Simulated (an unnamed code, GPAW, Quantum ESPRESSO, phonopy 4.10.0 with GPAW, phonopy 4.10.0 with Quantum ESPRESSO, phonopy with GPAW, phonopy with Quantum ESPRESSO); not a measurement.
# KBe3 (Pm-3m): what a setting does to phonons from forces

Aim: how the phonons of KBe3 (Pm-3m) from displaced cells move with one setting.

Main program and level: Quantum ESPRESSO 7.5; DFT LDA, scalar-relativistic, plane waves, JTH PAW pseudopotentials (first level).

Report form: the programs' logs are mostly left out.

The structure was built from a prototype and need not be the compound's stable phase.

### Step 1. The structure

Symmetry: Pm-3m, No. 221, cubic system. The conventional cell has a = 4.517 Å, b = 4.517 Å, c = 4.517 Å, α = 90.00°, β = 90.00°, γ = 90.00°. Nearest to K lie 12 Be at 3.19 Å. Nearest to Be lie 4 K at 3.19 Å and 8 Be at 3.19 Å. Farther neighbours are not listed.

### Step 2. A probe with smearing

A cheap run with smearing and empty bands tells whether the crystal has a gap, which sets the smearing width and the k meshes later on.

This step: DFT PBEsol, scalar-relativistic, plane waves, PAW; PAW set soft_1 (unnamed code).

Contents of input.yaml:

```yaml
crystal:
  lattice:
    - [4.51697294, 0.0, 0.0]
    - [0.0, 4.51697294, 0.0]
    - [0.0, 0.0, 4.51697294]
  atoms:
    - { symbol: K, position: [0.0, 0.0, 0.0] }
    - { symbol: Be, position: [0.0, 0.5, 0.5] }
    - { symbol: Be, position: [0.5, 0.0, 0.5] }
    - { symbol: Be, position: [0.5, 0.5, 0.0] }
kpoints:
  mp_grid: { grid: [4, 4, 4] }
hamiltonian:
  xc: pbesol
  pseudopotentials: { kind: paw, paw: { folder: soft_1 }, xc_functional: pbe }
scf:
  occupations: { method: gaussian, width: 0.1 }
output:
  forces: true
  stress: true
  eigenvalues: true
```

Started as:

```sh
$ dft run input.yaml --threads 2 --pin off --max-ram 5120MiB --backend cpu --events-out ev --progress --plain --runs-dir out
```

It took 0.7 s on 2 threads of Arm Neoverse V1, shared host; peak memory 0.28 GiB; 1.2 s of CPU time.

Worked out from the results:

| Quantity | Value |
| --- | --- |
| pressure | -5.654 GPa |
| volume per atom | 23.04 Å³ |
| gap on the k-mesh | 0 eV |

No gap opens on this mesh, so smearing is kept; the start stands at -5.7 GPa.

### Step 3. The level's own cell, Quantum ESPRESSO LDA

A level has its own equilibrium cell, which is sought here; levels that aren't relaxed below take the first one's cell. Plane waves with JTH PAW potentials: the basis doesn't move with the atoms and converges with the cutoff.

This step: DFT LDA, scalar-relativistic, plane waves, JTH PAW pseudopotentials (Quantum ESPRESSO 7.5).

Contents of relax.py:

```python
import os
import numpy as np
from ase.io import read, write
from ase.calculators.espresso import Espresso, EspressoProfile
from ase.constraints import FixSymmetry
from ase.optimize import BFGS
from ase.filters import FrechetCellFilter

def calculator(label):
    return Espresso(profile=EspressoProfile(command='mpirun -n 2 pw.x -nk 2', pseudo_dir=os.path.abspath('pseudo')), directory=label,
                    pseudopotentials={'K': 'K.upf', 'Be': 'Be.upf'}, kpts=(10, 10, 10),
                    input_data=dict(ecutwfc=68.0, ecutrho=340.0, occupations='smearing', smearing='fd', degauss=0.00735, conv_thr=1e-10,
                                    mixing_beta=0.7, electron_maxstep=200, tprnfor=True, tstress=True))

atoms = read('POSCAR')
atoms.set_constraint(FixSymmetry(atoms, symprec=1e-3))
atoms.calc = calculator('relax')
opt = BFGS(FrechetCellFilter(atoms), trajectory='relax.traj')
if not opt.run(fmax=0.002, steps=80):
    raise RuntimeError('relaxation not converged')
print('cell', atoms.cell.cellpar().round(4), 'volume per atom', round(atoms.get_volume() / len(atoms), 4))
```

Contents of POSCAR:

```
K  Be
 1.0000000000000000
     4.5169729399999996    0.0000000000000000    0.0000000000000000
     0.0000000000000000    4.5169729399999996    0.0000000000000000
     0.0000000000000000    0.0000000000000000    4.5169729399999996
 K   Be 
   1   3
Direct
  0.0000000000000000  0.0000000000000000  0.0000000000000000
  0.0000000000000000  0.5000000000000000  0.5000000000000000
  0.5000000000000000  0.0000000000000000  0.5000000000000000
  0.5000000000000000  0.5000000000000000  0.0000000000000000
```

Started as:

```sh
$ python relax.py
```

The steps of the relaxation:

```
step  energy less that of the first step (eV)  volume (Å³)
   1                                   0.0000        92.16
   2                                  -0.0333        91.28
   3                                  -0.4350        78.57
   4                                  -0.5358        67.63
   5                                  -0.5447        69.97
   6                                  -0.5447        69.73
```

```
conventional cell, symmetrised  before  after   change
                         a (Å)   4.517  4.116   -8.9 %
                         b (Å)   4.517  4.116   -8.9 %
                         c (Å)   4.517  4.116   -8.9 %
              volume (Å³/atom)   23.04  17.43  -24.3 %
```

Final coordinates:

```cif
data_structure
_symmetry_space_group_name_H-M 'P 1'
_symmetry_Int_Tables_number 1
_cell_length_a 4.1159
_cell_length_b 4.1159
_cell_length_c 4.1159
_cell_angle_alpha 90.000
_cell_angle_beta 90.000
_cell_angle_gamma 90.000
_cell_volume 69.73
loop_
_atom_site_label
_atom_site_type_symbol
_atom_site_fract_x
_atom_site_fract_y
_atom_site_fract_z
_atom_site_occupancy
K1 K 0.00000 0.00000 0.00000 1
Be2 Be 0.00000 0.50000 0.50000 1
Be3 Be 0.50000 0.00000 0.50000 1
Be4 Be 0.50000 0.50000 0.00000 1
```

Worked out from the results:

```
volume per atom : 17.43 Å³
```

The cutoff is raised for this step, since the stress converges more slowly than the forces and a low one would shrink the cell.

### Step 4. Displaced cells, Quantum ESPRESSO LDA (own cell)

At the zone centre all cells move alike, so single atoms of the unit cell are moved, by 0.02 Å along the few directions that symmetry leaves unlike. A plane-wave run of another program serves as the yardstick of the series.

Contents of forces.py:

```python
import os
import numpy as np
from ase.io import read, write
from ase.calculators.espresso import Espresso, EspressoProfile
from glob import glob

def calculator(label):
    return Espresso(profile=EspressoProfile(command='mpirun -n 2 pw.x -nk 2', pseudo_dir=os.path.abspath('pseudo')), directory=label,
                    pseudopotentials={'K': 'K.upf', 'Be': 'Be.upf'}, kpts=(10, 10, 10),
                    input_data=dict(ecutwfc=50.0, ecutrho=250.0, occupations='smearing', smearing='fd', degauss=0.00735, conv_thr=1e-10,
                                    mixing_beta=0.7, electron_maxstep=200, tprnfor=True, tstress=False))

forces = []
for name in sorted(glob('POSCAR-*')):
    atoms = read(name, format='vasp')
    atoms.calc = calculator(name.replace('POSCAR', 'disp'))
    forces.append(atoms.get_forces())
    print(name, 'energy', round(atoms.get_potential_energy(), 6), 'eV  largest force', round(float(abs(forces[-1]).max()), 5), 'eV/A', flush=True)
np.save('forces.npy', np.array(forces))
```

Contents of POSCAR:

```
K  Be
 1.0000000000000000
     4.1159019999999984    0.0000000000000000    0.0000000000000000
     0.0000000000000000    4.1159019999999984    0.0000000000000000
     0.0000000000000000    0.0000000000000000    4.1159019999999984
 K   Be 
   1   3
Direct
  0.0000000000000000  0.0000000000000000  0.0000000000000000
  0.0000000000000000  0.5000000000000000  0.5000000000000000
  0.5000000000000000  0.0000000000000000  0.5000000000000000
  0.5000000000000000  0.5000000000000000  0.0000000000000000
```

Contents of displace.py:

```python
import phonopy
from phonopy.interface.calculator import read_crystal_structure, write_supercells_with_displacements

cell, info = read_crystal_structure('POSCAR', interface_mode='vasp')
ph = phonopy.Phonopy(cell, supercell_matrix=[1, 1, 1], primitive_matrix='P')
ph.generate_displacements(distance=0.02)
write_supercells_with_displacements('vasp', ph.supercell, ph.supercells_with_displacements)
ph.save('phonopy_disp.yaml')
print(len(ph.supercells_with_displacements), 'displaced supercells of', len(ph.supercell), 'atoms')
```

Started as:

```sh
$ python displace.py
$ python forces.py
```

The largest force components lie between 0.043 and 0.11 eV/Å. The forces are taken at 50 Ry, well under the cutoff of the relaxation, so they carry a larger basis error.

### Step 5. From forces to phonons, Quantum ESPRESSO LDA (own cell)

Forces over shifts give the constants, symmetry fills in the rest, and the drift of the forces is removed so that the acoustic modes vanish at Γ.

Contents of phonons.py:

```python
import numpy as np
import phonopy

ph = phonopy.load('phonopy_disp.yaml', produce_fc=False, is_nac=False)
f = np.load('forces.npy')
ph.forces = f - f.mean(axis=1, keepdims=True)
ph.produce_force_constants()
ph.symmetrize_force_constants()
ph.run_qpoints([[0, 0, 0]])
print('THz', np.round(ph.qpoints.frequencies[0], 3))
ph.set_irreps([0, 0, 0], degeneracy_tolerance=0.05)
ph.show_irreps()
```

Started as:

```sh
$ python phonons.py
```

Worked out from the results:

| Item | Value |
| --- | --- |
| highest optical zone-centre mode (no LO-TO term) | 338.1 cm⁻¹ |
| lowest optical zone-centre mode | -336.9 cm⁻¹ |

No LO-TO term; unit eigenvectors of the mass-weighted matrix. The modes at Γ (shares of kinetic energy by element, %) (negative means imaginary):

```
mode  frequency (cm⁻¹)  symmetry  K %  Be %
   1            -336.9       T1u    4    96
   2            -336.9       T1u    4    96
   3            -336.9       T1u    4    96
   4               0.0       T1u   59    41
   5               0.0       T1u   59    41
   6               0.0       T1u   59    41
   7             290.2       T2u    0   100
   8             290.2       T2u    0   100
   9             290.2       T2u    0   100
  10             338.1       T1u   37    63
  11             338.1       T1u   37    63
  12             338.1       T1u   37    63
```

Displacements in mode 1 (-336.9 cm⁻¹), the largest set to 1:
```
K1   0.00  0.05 -0.11
Be2  0.00  0.12 -0.27
Be3  0.00 -0.44 -0.27
Be4  0.00  0.12  1.00
```

Displacements in mode 12 (338.1 cm⁻¹), the largest set to 1:
```
K1   0.00  0.14  0.53
Be2  0.00 -0.27 -1.00
Be3  0.00 -0.08 -1.00
Be4  0.00 -0.27 -0.29
```

The lowest optical mode at Γ is imaginary, 337i cm⁻¹.

### Step 6. Forces on displaced atoms, cutoff 800 eV

The cutoff sets the plane-wave basis or, with atomic orbitals, the real-space grid on which the energy ripples as atoms move; second derivatives magnify both errors, so it is scanned. Plane waves don't move with the atoms and converge with the cutoff; the PAW setups add fixed atomic parts.

This step: DFT LDA, scalar-relativistic, plane waves, GPAW PAW setups (GPAW 26.7.0).

Contents of forces.py:

```python
import os
import numpy as np
from ase.io import read, write
from gpaw import GPAW, PW, FermiDirac
from glob import glob
from ase.parallel import parprint, world

def calculator(label):
    return GPAW(mode=PW(800), xc='LDA', kpts={'size': (10, 10, 10), 'gamma': True}, occupations=FermiDirac(0.1),
                convergence={'forces': 1e-4, 'density': 1e-7}, maxiter=200, txt=label + '.txt')

forces = []
for name in sorted(glob('POSCAR-*')):
    atoms = read(name, format='vasp')
    atoms.calc = calculator(name.replace('POSCAR', 'disp'))
    forces.append(atoms.get_forces())
    parprint(name, 'energy', round(atoms.get_potential_energy(), 6), 'eV  largest force', round(float(abs(forces[-1]).max()), 5), 'eV/A', flush=True)
if world.rank == 0:
    np.save('forces.npy', np.array(forces))
```

POSCAR is that of step 4.

displace.py is that of step 4.

Started as:

```sh
$ python displace.py
$ mpirun -n 2 gpaw python forces.py
```

The largest force components lie between 0.043 and 0.11 eV/Å.

### Step 7. Force constants by phonopy, cutoff 800 eV

phonons.py is that of step 5.

Started as:

```sh
$ python phonons.py
```

The highest optical mode goes from 338.1 cm⁻¹ in the first run to 337.5 cm⁻¹ in the same cell.

### Step 8. The two compared: Quantum ESPRESSO LDA JTH PAW 50 (own cell) and GPAW LDA 800

Modes are matched by rank at each shared wavevector, so modes of unlike symmetry can be paired where their order differs.

Worked out from the results:

```
root-mean-square difference : 0.85 cm⁻¹
largest difference          : 1.31 cm⁻¹
```

Mode numbers are those of the first run; the acoustic modes at Γ are left out. Frequencies side by side, by row:

```
q (reciprocal lattice)  mode  Quantum ESPRESSO LDA JTH PAW 50 (own cell) (cm⁻¹)  GPAW LDA 800 (cm⁻¹)
                 0 0 0     1                                             -336.9               -335.6
                 0 0 0     2                                             -336.9               -335.6
                 0 0 0     3                                             -336.9               -335.6
                 0 0 0     7                                              290.2                289.8
                 0 0 0     8                                              290.2                289.8
                 0 0 0     9                                              290.2                289.8
                 0 0 0    10                                              338.1                337.5
                 0 0 0    11                                              338.1                337.5
                 0 0 0    12                                              338.1                337.5
```

The largest difference on the solved modes is 1.31 cm⁻¹, 0.39 % of the first level's highest frequency.

### Step 9. Displaced cells, cutoff 200 eV

forces.py: that of step 6 with these lines changed.

```diff
@@ -8,3 +8,3 @@
 def calculator(label):
-    return GPAW(mode=PW(800), xc='LDA', kpts={'size': (10, 10, 10), 'gamma': True}, occupations=FermiDirac(0.1),
+    return GPAW(mode=PW(200), xc='LDA', kpts={'size': (10, 10, 10), 'gamma': True}, occupations=FermiDirac(0.1),
                 convergence={'forces': 1e-4, 'density': 1e-7}, maxiter=200, txt=label + '.txt')
```

POSCAR is that of step 6.

displace.py is that of step 6.

Started as:

```sh
$ python displace.py
$ mpirun -n 2 gpaw python forces.py
```

The largest force components lie between 0.044 and 0.11 eV/Å.

### Step 10. Force constants by phonopy, cutoff 200 eV

phonons.py is that of step 7.

Started as:

```sh
$ python phonons.py
```

The highest optical mode goes from 338 cm⁻¹ in the first run to 342 cm⁻¹ in the same cell.

### Step 11. The two compared: Quantum ESPRESSO LDA JTH PAW 50 (own cell) and GPAW LDA 200

Worked out from the results:

```yaml
root_mean_square_difference: 6.12 cm⁻¹
largest_difference: 7.73 cm⁻¹
```

Optical modes, paired by symmetry label. Frequencies side by side, by row:

```
q (reciprocal lattice)  mode  Quantum ESPRESSO LDA JTH PAW 50 (own cell) (cm⁻¹)  GPAW LDA 200 (cm⁻¹)
                 0 0 0     1                                             -336.9               -330.8
                 0 0 0     2                                             -336.9               -330.8
                 0 0 0     3                                             -336.9               -330.8
                 0 0 0     7                                              290.2                  298
                 0 0 0     8                                              290.2                  298
                 0 0 0     9                                              290.2                  298
                 0 0 0    10                                              338.1                341.9
                 0 0 0    11                                              338.1                341.9
                 0 0 0    12                                              338.1                341.9
```

The largest difference on the solved modes is 7.7 cm⁻¹, 2.3 % of the first level's highest frequency, on a mode that goes from 290 to 298 cm⁻¹.

### Step 12. Forces on displaced atoms, cutoff 300 eV

forces.py: that of step 9 with these lines changed.

```diff
@@ -8,3 +8,3 @@
 def calculator(label):
-    return GPAW(mode=PW(200), xc='LDA', kpts={'size': (10, 10, 10), 'gamma': True}, occupations=FermiDirac(0.1),
+    return GPAW(mode=PW(300), xc='LDA', kpts={'size': (10, 10, 10), 'gamma': True}, occupations=FermiDirac(0.1),
                 convergence={'forces': 1e-4, 'density': 1e-7}, maxiter=200, txt=label + '.txt')
```

POSCAR is that of step 9.

displace.py is that of step 9.

Started as:

```sh
$ python displace.py
$ mpirun -n 2 gpaw python forces.py
```

The largest force components lie between 0.043 and 0.11 eV/Å.

### Step 13. From forces to phonons, cutoff 300 eV

phonons.py is that of step 10.

Started as:

```sh
$ python phonons.py
```

The highest optical mode goes from 338.1 cm⁻¹ in the first run to 337.9 cm⁻¹ in the same cell.

### Step 14. The two compared: Quantum ESPRESSO LDA JTH PAW 50 (own cell) and GPAW LDA 300

Modes are paired by rank here, not by symmetry.

Worked out from the results:

```yaml
root_mean_square_difference: 0.94 cm⁻¹
largest_difference: 1.57 cm⁻¹
```

Mode numbers are those of the first run; the acoustic modes at Γ are left out. Frequencies side by side, by row:

```
q (reciprocal lattice)  mode  Quantum ESPRESSO LDA JTH PAW 50 (own cell) (cm⁻¹)  GPAW LDA 300 (cm⁻¹)
                 0 0 0     1                                             -336.9               -335.3
                 0 0 0     2                                             -336.9               -335.3
                 0 0 0     3                                             -336.9               -335.3
                 0 0 0     7                                              290.2                290.6
                 0 0 0     8                                              290.2                290.6
                 0 0 0     9                                              290.2                290.6
                 0 0 0    10                                              338.1                337.9
                 0 0 0    11                                              338.1                337.9
                 0 0 0    12                                              338.1                337.9
```

The largest difference on the solved modes is 1.57 cm⁻¹, 0.46 % of the first level's highest frequency.

### Step 15. Forces on displaced atoms, cutoff 400 eV

forces.py: that of step 12 with these lines changed.

```diff
@@ -8,3 +8,3 @@
 def calculator(label):
-    return GPAW(mode=PW(300), xc='LDA', kpts={'size': (10, 10, 10), 'gamma': True}, occupations=FermiDirac(0.1),
+    return GPAW(mode=PW(400), xc='LDA', kpts={'size': (10, 10, 10), 'gamma': True}, occupations=FermiDirac(0.1),
                 convergence={'forces': 1e-4, 'density': 1e-7}, maxiter=200, txt=label + '.txt')
```

POSCAR is that of step 12.

displace.py is that of step 12.

Started as:

```sh
$ python displace.py
$ mpirun -n 2 gpaw python forces.py
```

Hardware: 2 MPI ranks.

The largest force components lie between 0.043 and 0.11 eV/Å.

### Step 16. Force constants by phonopy, cutoff 400 eV

phonons.py is that of step 13.

Started as:

```sh
$ python phonons.py
```

The highest optical mode goes from 338.1 cm⁻¹ in the first run to 337.7 cm⁻¹ in the same cell.

### Step 17. Side by side: Quantum ESPRESSO LDA JTH PAW 50 (own cell) and GPAW LDA 400

Worked out from the results:

* root-mean-square difference: 0.69 cm⁻¹
* largest difference: 1.12 cm⁻¹

Mode numbers are those of the first run; the acoustic modes at Γ are left out. Frequencies side by side, by row:

```
q (reciprocal lattice)  mode  Quantum ESPRESSO LDA JTH PAW 50 (own cell) (cm⁻¹)  GPAW LDA 400 (cm⁻¹)
                 0 0 0     1                                             -336.9               -335.8
                 0 0 0     2                                             -336.9               -335.8
                 0 0 0     3                                             -336.9               -335.8
                 0 0 0     7                                              290.2                289.9
                 0 0 0     8                                              290.2                289.9
                 0 0 0     9                                              290.2                289.9
                 0 0 0    10                                              338.1                337.7
                 0 0 0    11                                              338.1                337.7
                 0 0 0    12                                              338.1                337.7
```

The largest difference on the solved modes is 1.12 cm⁻¹, 0.33 % of the first level's highest frequency.

[end of part 1 of 2]

[Host names and launcher messages were left out of these logs when they were recorded.]

[Logs are printed without paths, hosts, clocks, repeated set-up lines and the standing remarks that a program may print on its own settings, such as how far it seeks lower states.]

[Hosts, paths, dates, database ids (printed as entryN), source tags and the programs' standing remarks are cut or masked in the printed files.]
